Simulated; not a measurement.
# Phonons of Zr2W in the C11b ordering

Question: is the lattice of Zr2W in the C11b ordering stable, and if so, what are its coupling constant and resistivity?

Method: DFT PBEsol, scalar-relativistic, plane waves, PAW.

The structure was built from a prototype and need not be the compound's stable phase.

**1. Starting point**

It takes space group I4/mmm (No. 139, tetragonal). Conventional cell: a = 3.462 Å, b = 3.462 Å, c = 10.387 Å, α = 90.00°, β = 90.00°, γ = 90.00°. W has 8 Zr at 3.00 Å nearest. Nearest to Zr lie 4 W at 3.00 Å and 4 Zr at 3.00 Å. Farther neighbours are not listed.

**2. Rough relaxation**

Large forces or a large pressure at the start call for a first relaxation with loose thresholds.

Input file input.yaml:

```yaml
crystal:
  lattice:
    - [3.46249, 0.0, 0.0]
    - [0.0, 3.46249, 0.0]
    - [1.73124, 1.73124, 5.19373]
  atoms:
    - { symbol: W, position: [0.0, 0.0, 0.0] }
    - { symbol: Zr, position: [0.66666667, 0.66666667, 0.66666667] }
    - { symbol: Zr, position: [0.33333333, 0.33333333, 0.33333333] }
kpoints:
  mp_grid: { grid: [6, 6, 6] }
hamiltonian:
  xc: pbesol
scf:
  occupations: { method: gaussian, width: 0.1 }
output:
  forces: true
  stress: true
  eigenvalues: true
relax:
  adjacent_minimum: "off"
  f_tol: 0.05
  max_steps: 80
  cell: { stress_tol: 0.5 }
```

The run is started by

```
$ dft run input.yaml --threads 4 --pin off --max-ram 8192MiB --backend cpu --events-out ev --progress --plain --runs-dir out
```

Numbers of over 12 decimals in the logs are rounded to 6 here.

Log:

```text
The last accepted step is kept in <dir> (removed where the run ends without a failure and the disk answers)
Engine: dft, x86_64-unknown-linux-gnu
Pseudopotentials: kind: paw
Pseudopotential: W, paw, valence charge 14, recommended cutoff 420 eV (normal), W.paw
Pseudopotential: Zr, paw, valence charge 12, recommended cutoff 420 eV (normal), Zr.paw
Functional definition: PBEsol
  exchange = pbesol_x
  correlation = pbesol_c
Crystal: 3 atoms, lattice volume = 62.267 Å³
Basis set: ecut = 420 eV, 1209 PW (Γ), exchange–correlation on 48×48×80 points (8 copies of the dense FFT grid, shifted against one another)
Bands: 23, of which v1, the nominal top of the filled ones, is band 19 counted from 1 (18 counted from 0)
Symmetry: 16 space group operations
Space group: I4/mmm (ITA 139), of the structure as read, at distance tolerance 4.0e-5 Å
k-points: 30 of 216
Non-local potential: W, projectors of the file, l = 0: 3, l = 1: 2, l = 2: 2, l = 3: 1
Non-local potential: Zr, projectors of the file, l = 0: 3, l = 1: 2, l = 2: 2, l = 3: 2
PAW form: soft (Blöchl's): semilocal exchange-correlation on the pseudo side does not see the compensation charge
PAW frozen core: W, regenerated for the run's functional, and the local potential with it (the file was generated under x = pbe(κ = 0.804, μ = 0.219515), c = pbe(β = 0.066725))
PAW frozen core: Zr, regenerated for the run's functional, and the local potential with it (the file was generated under x = pbe(κ = 0.804, μ = 0.219515), c = pbe(β = 0.066725))
PAW one-centre angular grid: W, 590 points (default); XC on 64 Gauss nodes
PAW one-centre angular grid: Zr, 590 points (default); XC on 64 Gauss nodes
Initial density: superposition of atomic densities (neutral atoms: chi_scale 0, normalization atom), corrected by the library's trained network
Initial wavefunctions: pseudopotential atomic-orbital guess
Functional: x = pbesol(κ = 0.804, μ = 0.123457), c = pbesol(β = 0.046)
SCF iter   1: F=—  HF=-18512.948587 eV  |F-HF|=—  |Δ(HF+E_count)|=         —  Δρ=6.84e-3  dr2=7.29e-2  ethr=1.77e-3  ⟨swp⟩=4.1  Hψ=2477  notcnv=0
preconditioner: auto → Kerker (q_TF=auto, 2.513 Å⁻¹)  [metal: Δε(μ)=0.028 eV  Ē_g=3.249 eV  σ=0.100 eV  W_gap=0.16  n_scr=12 (ndim 8)  ℏωp=17.6 eV  f_vac=0.000  D(μ)=5.78/eV (n_scr^D=62)]
SCF iter   2: F=—  HF=-18512.942161 eV  |F-HF|=—  |Δ(HF+E_count)|=   6.43e-3  Δρ=3.51e-3  dr2=1.63e-2  ethr=1.92e-4  ⟨swp⟩=1.0  Hψ=930  notcnv=0
SCF iter   3: F=—  HF=-18512.939569 eV  |F-HF|=—  |Δ(HF+E_count)|=   2.59e-3  Δρ=6.11e-4  dr2=3.11e-4  ethr=4.28e-5  ⟨swp⟩=2.5  Hψ=1007  notcnv=0
SCF iter   4: F=—  HF=-18512.939496 eV  |F-HF|=—  |Δ(HF+E_count)|=   7.28e-5  Δρ=8.69e-5  dr2=4.67e-6  ethr=8.18e-7  ⟨swp⟩=2.0  Hψ=895  notcnv=0
SCF iter   5: F=—  HF=-18512.939497 eV  |F-HF|=—  |Δ(HF+E_count)|=   2.30e-7  Δρ=1.63e-5  dr2=1.35e-7  ethr=1.23e-8  ⟨swp⟩=2.3  Hψ=1158  notcnv=0
SCF iter   6: F=-18512.939497 eV  HF=-18512.939497 eV  |F-HF|=2.52e-9  |Δ(HF+E_count)|=   1.60e-8  Δρ=3.21e-6  dr2=7.02e-9  ethr=2.63e-10  ⟨swp⟩=5.1  Hψ=2711  notcnv=0
SCF 1 converged in 6 iterations: F = -18512.939497 eV  dr2 = 7.02e-9
  greatest PAW one-centre occupation: 1.000 electrons in one spin orbital (limit 2), on the W atom at site 0 (counted from 0), in its partial waves of l = 0
relax step   1: F+E_penalty+E_count = -18512.93949663 eV  Δ(F+E_penalty+E_count) = +0.000e0 eV  max|allowed force component| = 2.123e0 eV/Å  Δτ_max = 0.0000 Å  P = -10.771 GPa  Ω = 62.267 Å³  (6 SCF iters, dr2 threshold 1.00e-7 eV, accepted)
Crystal: 3 atoms, lattice volume = 57.267 Å³
Basis set: ecut = 420 eV, 1109 PW (Γ), exchange–correlation on 48×48×80 points (8 copies of the dense FFT grid, shifted against one another)
Initial density: handed on by an earlier stage of this run
Initial wavefunctions: those handed on with the density
SCF iter   1: F=—  HF=-18513.893877 eV  |F-HF|=—  |Δ(HF+E_count)|=         —  Δρ=4.29e-2  dr2=4.47e0  ethr=3.10e-3  ⟨swp⟩=6.7  Hψ=3523  notcnv=0
preconditioner: auto → Kerker (q_TF=auto, 2.548 Å⁻¹)  [metal: Δε(μ)=0.028 eV  Ē_g=3.764 eV  σ=0.100 eV  W_gap=0.16  n_scr=12 (ndim 8)  ℏωp=18.4 eV  f_vac=0.000  D(μ)=4.34/eV (n_scr^D=48)]
SCF iter   2: F=—  HF=-18513.489041 eV  |F-HF|=—  |Δ(HF+E_count)|=   4.05e-1  Δρ=1.93e-2  dr2=1.02e0  ethr=3.10e-3  ⟨swp⟩=2.0  Hψ=1034  notcnv=0
SCF iter   3: F=—  HF=-18513.351229 eV  |F-HF|=—  |Δ(HF+E_count)|=   1.38e-1  Δρ=2.80e-3  dr2=9.27e-3  ethr=2.69e-3  ⟨swp⟩=2.1  Hψ=979  notcnv=0
SCF iter   4: F=—  HF=-18513.348411 eV  |F-HF|=—  |Δ(HF+E_count)|=   2.82e-3  Δρ=5.74e-4  dr2=4.14e-4  ethr=2.44e-5  ⟨swp⟩=2.0  Hψ=1054  notcnv=0
SCF iter   5: F=—  HF=-18513.348306 eV  |F-HF|=—  |Δ(HF+E_count)|=   1.05e-4  Δρ=1.40e-4  dr2=1.21e-5  ethr=1.09e-6  ⟨swp⟩=2.0  Hψ=939  notcnv=0
SCF iter   6: F=—  HF=-18513.348296 eV  |F-HF|=—  |Δ(HF+E_count)|=   9.96e-6  Δρ=2.88e-5  dr2=4.70e-7  ethr=3.18e-8  ⟨swp⟩=2.2  Hψ=1072  notcnv=0
SCF iter   7: F=-18513.348296 eV  HF=-18513.348296 eV  |F-HF|=8.44e-9  |Δ(HF+E_count)|=   9.24e-8  Δρ=4.72e-6  dr2=1.55e-8  ethr=7.89e-10  ⟨swp⟩=5.4  Hψ=3110  notcnv=0
SCF 2 converged in 7 iterations: F = -18513.348296 eV  dr2 = 1.55e-8
relax step   2: F+E_penalty+E_count = -18513.34829575 eV  Δ(F+E_penalty+E_count) = -4.088e-1 eV  max|allowed force component| = 9.567e-1 eV/Å  Δτ_max = 0.1950 Å  P = +5.432 GPa  Ω = 57.267 Å³  energy of the carried Pulay correction = +7.934e-4 eV  (7 SCF iters, dr2 threshold 3.00e-7 eV, accepted)
Crystal: 3 atoms, lattice volume = 59.106 Å³
Basis set: ecut = 420 eV, 1173 PW (Γ), exchange–correlation on 48×48×80 points (8 copies of the dense FFT grid, shifted against one another)
iter 1 solved again at ethr=1.23e-3 eV; its pass at ethr=3.10e-3 eV (dr2=4.69e-1 eV) is discarded
SCF iter   1: F=—  HF=-18513.464664 eV  |F-HF|=—  |Δ(HF+E_count)|=         —  Δρ=1.33e-2  dr2=4.67e-1  ethr=1.23e-3  ⟨swp⟩=1.0  Hψ=4025  notcnv=0
preconditioner: auto → Kerker (q_TF=auto, 2.535 Å⁻¹)  [metal: Δε(μ)=0.014 eV  Ē_g=3.465 eV  σ=0.100 eV  W_gap=0.08  n_scr=12 (ndim 8)  ℏωp=18.1 eV  f_vac=0.000  D(μ)=6.07/eV (n_scr^D=78)]
SCF iter   2: F=—  HF=-18513.420568 eV  |F-HF|=—  |Δ(HF+E_count)|=   4.41e-2  Δρ=5.04e-3  dr2=3.05e-2  ethr=1.23e-3  ⟨swp⟩=2.1  Hψ=944  notcnv=0
SCF iter   3: F=—  HF=-18513.415099 eV  |F-HF|=—  |Δ(HF+E_count)|=   5.47e-3  Δρ=2.73e-3  dr2=1.08e-2  ethr=8.03e-5  ⟨swp⟩=1.2  Hψ=712  notcnv=0
SCF iter   4: F=—  HF=-18513.412721 eV  |F-HF|=—  |Δ(HF+E_count)|=   2.38e-3  Δρ=1.23e-3  dr2=2.07e-3  ethr=2.83e-5  ⟨swp⟩=1.8  Hψ=776  notcnv=0
SCF iter   5: F=—  HF=-18513.412177 eV  |F-HF|=—  |Δ(HF+E_count)|=   5.44e-4  Δρ=2.59e-4  dr2=9.65e-5  ethr=5.46e-6  ⟨swp⟩=2.0  Hψ=877  notcnv=0
SCF iter   6: F=—  HF=-18513.412149 eV  |F-HF|=—  |Δ(HF+E_count)|=   2.80e-5  Δρ=3.36e-5  dr2=1.47e-6  ethr=2.54e-7  ⟨swp⟩=2.0  Hψ=906  notcnv=0
SCF iter   7: F=-18513.412148 eV  HF=-18513.412148 eV  |F-HF|=2.74e-9  |Δ(HF+E_count)|=   3.63e-7  Δρ=2.08e-6  dr2=4.26e-9  ethr=7.89e-10  ⟨swp⟩=6.2  Hψ=3203  notcnv=0
SCF 3 converged in 7 iterations: F = -18513.412148 eV  dr2 = 4.26e-9
relax step   3: F+E_penalty+E_count = -18513.41214819 eV  Δ(F+E_penalty+E_count) = -6.385e-2 eV  max|allowed force component| = 1.604e-1 eV/Å  Δτ_max = 0.0501 Å  P = -1.481 GPa  Ω = 59.106 Å³  energy of the carried Pulay correction = +4.939e-4 eV  (7 SCF iters, dr2 threshold 3.00e-7 eV, accepted)
[...]
relax step   4: F+E_penalty+E_count = -18513.41580066 eV  Δ(F+E_penalty+E_count) = -3.652e-3 eV  max|allowed force component| = 2.917e-2 eV/Å  Δτ_max = 0.0063 Å  P = -0.070 GPa  Ω = 58.608 Å³  energy of the carried Pulay correction = +5.741e-4 eV  (6 SCF iters, dr2 threshold 3.00e-7 eV, accepted)
Initial wavefunctions: pseudopotential atomic-orbital guess (no wavefunctions were taken with the density)
iter 1 solved again at ethr=2.39e-8 eV; its pass at ethr=3.10e-3 eV (dr2=9.07e-6 eV) is discarded
SCF iter   1: F=—  HF=-18513.415235 eV  |F-HF|=—  |Δ(HF+E_count)|=         —  Δρ=8.46e-5  dr2=5.55e-7  ethr=2.39e-8  ⟨swp⟩=3.4  Hψ=4655  notcnv=0
preconditioner: auto → Kerker (q_TF=auto, 2.538 Å⁻¹)  [metal: Δε(μ)=0.008 eV  Ē_g=3.534 eV  σ=0.100 eV  W_gap=0.04  n_scr=12 (ndim 8)  ℏωp=18.1 eV  f_vac=0.000  D(μ)=6.44/eV (n_scr^D=86)]
SCF iter   2: F=—  HF=-18513.415233 eV  |F-HF|=—  |Δ(HF+E_count)|=   2.12e-6  Δρ=4.46e-5  dr2=1.51e-7  ethr=1.46e-9  ⟨swp⟩=1.4  Hψ=843  notcnv=0
iter 3 did not close the SCF: its close was put off for the readings that it lacked (scf_convergence_deferred on its scf_iter line)
SCF iter   3: F=-18513.415233 eV  HF=-18513.415233 eV  |F-HF|=7.20e-10  |Δ(HF+E_count)|=   6.13e-8  Δρ=1.99e-6  dr2=1.42e-9  ethr=3.96e-10  ⟨swp⟩=2.0  Hψ=893  notcnv=0
iter 4 did not close the SCF: its close was put off for the readings that it lacked (scf_convergence_deferred on its scf_iter line)
SCF iter   4: F=-18513.415233 eV  HF=-18513.415233 eV  |F-HF|=4.37e-11  |Δ(HF+E_count)|=  1.46e-11  Δρ=2.41e-7  dr2=5.99e-11  ethr=3.74e-12  ⟨swp⟩=2.0  Hψ=880  notcnv=0
iter 5 did not close the SCF: its close was put off for the readings that it lacked (scf_convergence_deferred on its scf_iter line)
SCF iter   5: F=-18513.415233 eV  HF=-18513.415233 eV  |F-HF|=0.00e0  |Δ(HF+E_count)|=  7.28e-12  Δρ=8.18e-8  dr2=5.04e-12  ethr=1.00e-12  ⟨swp⟩=1.0  Hψ=690  notcnv=0
iter 6 did not close the SCF: its close was put off for the readings that it lacked (scf_convergence_deferred on its scf_iter line)
SCF iter   6: F=-18513.415233 eV  HF=-18513.415233 eV  |F-HF|=3.64e-12  |Δ(HF+E_count)|=    0.00e0  Δρ=3.58e-8  dr2=6.93e-13  ethr=1.00e-12  ⟨swp⟩=1.0  Hψ=690  notcnv=0
SCF iter   7: F=-18513.415233 eV  HF=-18513.415233 eV  |F-HF|=0.00e0  |Δ(HF+E_count)|=    0.00e0  Δρ=7.77e-9  dr2=2.94e-14  ethr=1.00e-12  ⟨swp⟩=1.0  Hψ=1500  notcnv=0
SCF 5 converged in 7 iterations: F = -18513.415233 eV  dr2 = 2.94e-14
relax step   5: F+E_penalty+E_count = -18513.41523299 eV  Δ(F+E_penalty+E_count) = +5.677e-4 eV  max|allowed force component| = 2.914e-2 eV/Å  Δτ_max = 0.0000 Å  P = -0.071 GPa  Ω = 58.608 Å³  stress off target by 1.96e-1 GPa  SCF on the basis re-selected at this cell (its energy is not comparable with the rows above)  (7 SCF iters)
basis re-selected at this cell: Δ(F+E_penalty+E_count) = +5.677e-4 eV, ΔP = -0.001 GPa vs the last step (what re-selecting the basis moved, of the pressure what is left beyond the Pulay correction that the steps carried, after the strain that the cell walked since its last selection, with what the two solves' SCF thresholds leave and, on support functions, any second-order correction that the steps lacked; it is no m [...]
SCF converged after 7 iterations
Free energy (F): -18513.415233 eV
Harris-Foulkes:  -18513.415233 eV  (|F-HF|=0.00e0)
Internal energy: -18513.383025 eV  (E = F + TS)
E sigma→0 (E₀):  -18513.399129 eV
Entropy (-TS):   -0.032208 eV (-10.736 meV/atom)
Fermi energy:    16.697602 eV
--- Per-component energies (eV) ---
  E_band       = -264.884333
  E_kinetic    = 1120.410343
  E_local      = -1925.708413  (includes V_loc(G=0)·N_el)
  E_nonlocal   = 169.939488
  E_hartree    = 641.099541
  E_xc         = -586.747924
  E_vxc        = -620.285241  (∫ρ·V_xc dr)
  E_paw        = -14237.197524  (= ΣΔE_a)
  E_vpaw       = -291.439575  (= ΣTr[D̂ρ^β])
  E_aug_tail   = -0.000016  (compensation charges beyond the density's cutoff)
  E_ewald      = -3695.731752
  E_core_change = 0.553233  (= ΣΔE_core)
  E_smearing   = -0.032208  (= −TS)
  E_closure    = 0.000000  (closes the sum)
  Σ components = -18513.415233   (vs F -18513.415233, Δ=0.00e0)
--- Forces (eV/Å), atoms counted from 1 ---
  atom   1  W      0.00000000    -0.00000000     0.00000000
  atom   2  Zr    -0.00000001    -0.00000001     0.02914227
  atom   3  Zr     0.00000001     0.00000001    -0.02914227
  max |Σ_I F_I| component: 3.47e-18 eV/Å
--- Stress (GPa, compression-positive) ---
       -0.009205      -0.000000       0.000000
       -0.000000      -0.009205       0.000000
        0.000000       0.000000      -0.195618
  P = ⅓ Tr σ = -0.0713 GPa (-0.713 kbar)
--- Band table (eV; the first three rows and the last of 30) ---
  k-point 0: bands = [... 15 lower, 14.5696, 15.3080, 17.0528, 17.1462, 17.1462, 19.3250, 19.3250, 19.4412]
  k-point 1: bands = [... 15 lower, 14.3116, 15.7169, 17.1091, 17.1193, 17.1193, 18.4918, 18.4918, 19.9469]
  k-point 2: bands = [... 15 lower, 13.5523, 16.6300, 17.0697, 17.0697, 17.2371, 17.9400, 17.9400, 18.9828]
  k-point 29: bands = [... 15 lower, 15.2737, 15.5517, 15.6394, 16.0096, 17.5947, 18.4002, 19.5308, 19.8813]
--- Relaxed structure (4 steps of the walk, 4 accepted, 1 SCFs on fresh bases) ---
  F+E_penalty+E_count = -18513.41523299 eV   max|allowed force component| = 2.914e-2 eV/Å   (the final SCF, on the basis selected at the relaxed cell)
  cell:  # Å, volume = 58.6082 Å³
    - [3.372150, -3.906492117143296e-13, 1.6231830162416797e-6]
    - [-3.906492118886653e-13, 3.372150, 1.6231830162329872e-6]
    - [1.686072, 1.686072, 5.154003]
  atoms:
    - { symbol: W, position: [0, 0, 0] }
    - { symbol: Zr, position: [0.652113, 0.652113, 0.695773] }
    - { symbol: Zr, position: [0.347887, 0.347887, 0.304227] }
```

Wall time 3.1 s (4 threads of Intel Xeon Platinum 8375C at 2.90GHz (Ice Lake), shared host); peak memory 0.46 GiB.

The steps of the relaxation:

| step | energy less that of the first step (eV) | largest force component (eV/Å) | pressure (GPa) | volume (Å³) |
| --- | --- | --- | --- | --- |
| 1 | 0.0000 | 2.1227 | -10.77 | 62.27 |
| 2 | -0.4088 | 0.9567 | 5.43 | 57.27 |
| 3 | -0.4727 | 0.1604 | -1.48 | 59.11 |
| 4 | -0.4763 | 0.0292 | -0.07 | 58.61 |
| 5* | -0.4757 | 0.0291 | -0.07 | 58.61 |

Relaxation steps marked * repeat the geometry before them on a plane-wave basis chosen anew for their cell, so energy and pressure can jump there.

Forces are held to the 16 operations that the run works with; a distortion that breaks them can't arise in this run.

| conventional cell, symmetrised | before | after | change |
| --- | --- | --- | --- |
| a (Å) | 3.462 | 3.372 | -2.6 % |
| b (Å) | 3.462 | 3.372 | -2.6 % |
| c (Å) | 10.387 | 10.308 | -0.8 % |
| volume (Å³/atom) | 20.76 | 19.54 | -5.9 % |

The atoms that moved most (Å, as changes of fractional coordinates times the final cell):

| atom | dx | dy | dz | length |
| --- | --- | --- | --- | --- |
| Zr2 | 0.000 | 0.000 | 0.150 | 0.150 |
| Zr3 | 0.000 | 0.000 | -0.150 | 0.150 |

Final coordinates:

```
W Zr
1.0
     3.37215    0.00000    0.00000
     0.00000    3.37215    0.00000
     1.68607    1.68607    5.15400
W Zr
1 2
Cartesian
  0.0000 0.0000 0.0000
  3.3721 3.3721 3.5860
  1.6861 1.6861 1.5680
```

Numbers from this step:

```
pressure          : -0.07134 GPa
volume per atom   : 19.54 Å³
metallic on mesh  : yes
gap on the k-mesh : 0 eV
```

The largest force is now 0.029 eV/Å and the largest stress component 0.20 GPa.

[end of part 1 of 4]

[Logs are printed without paths, hosts, clocks, repeated set-up lines and the standing remarks that a program may print on its own settings, such as how far it seeks lower states.]

[Hosts, paths, dates, database ids (printed as entryN), source tags and the programs' standing remarks are cut or masked in the printed files.]
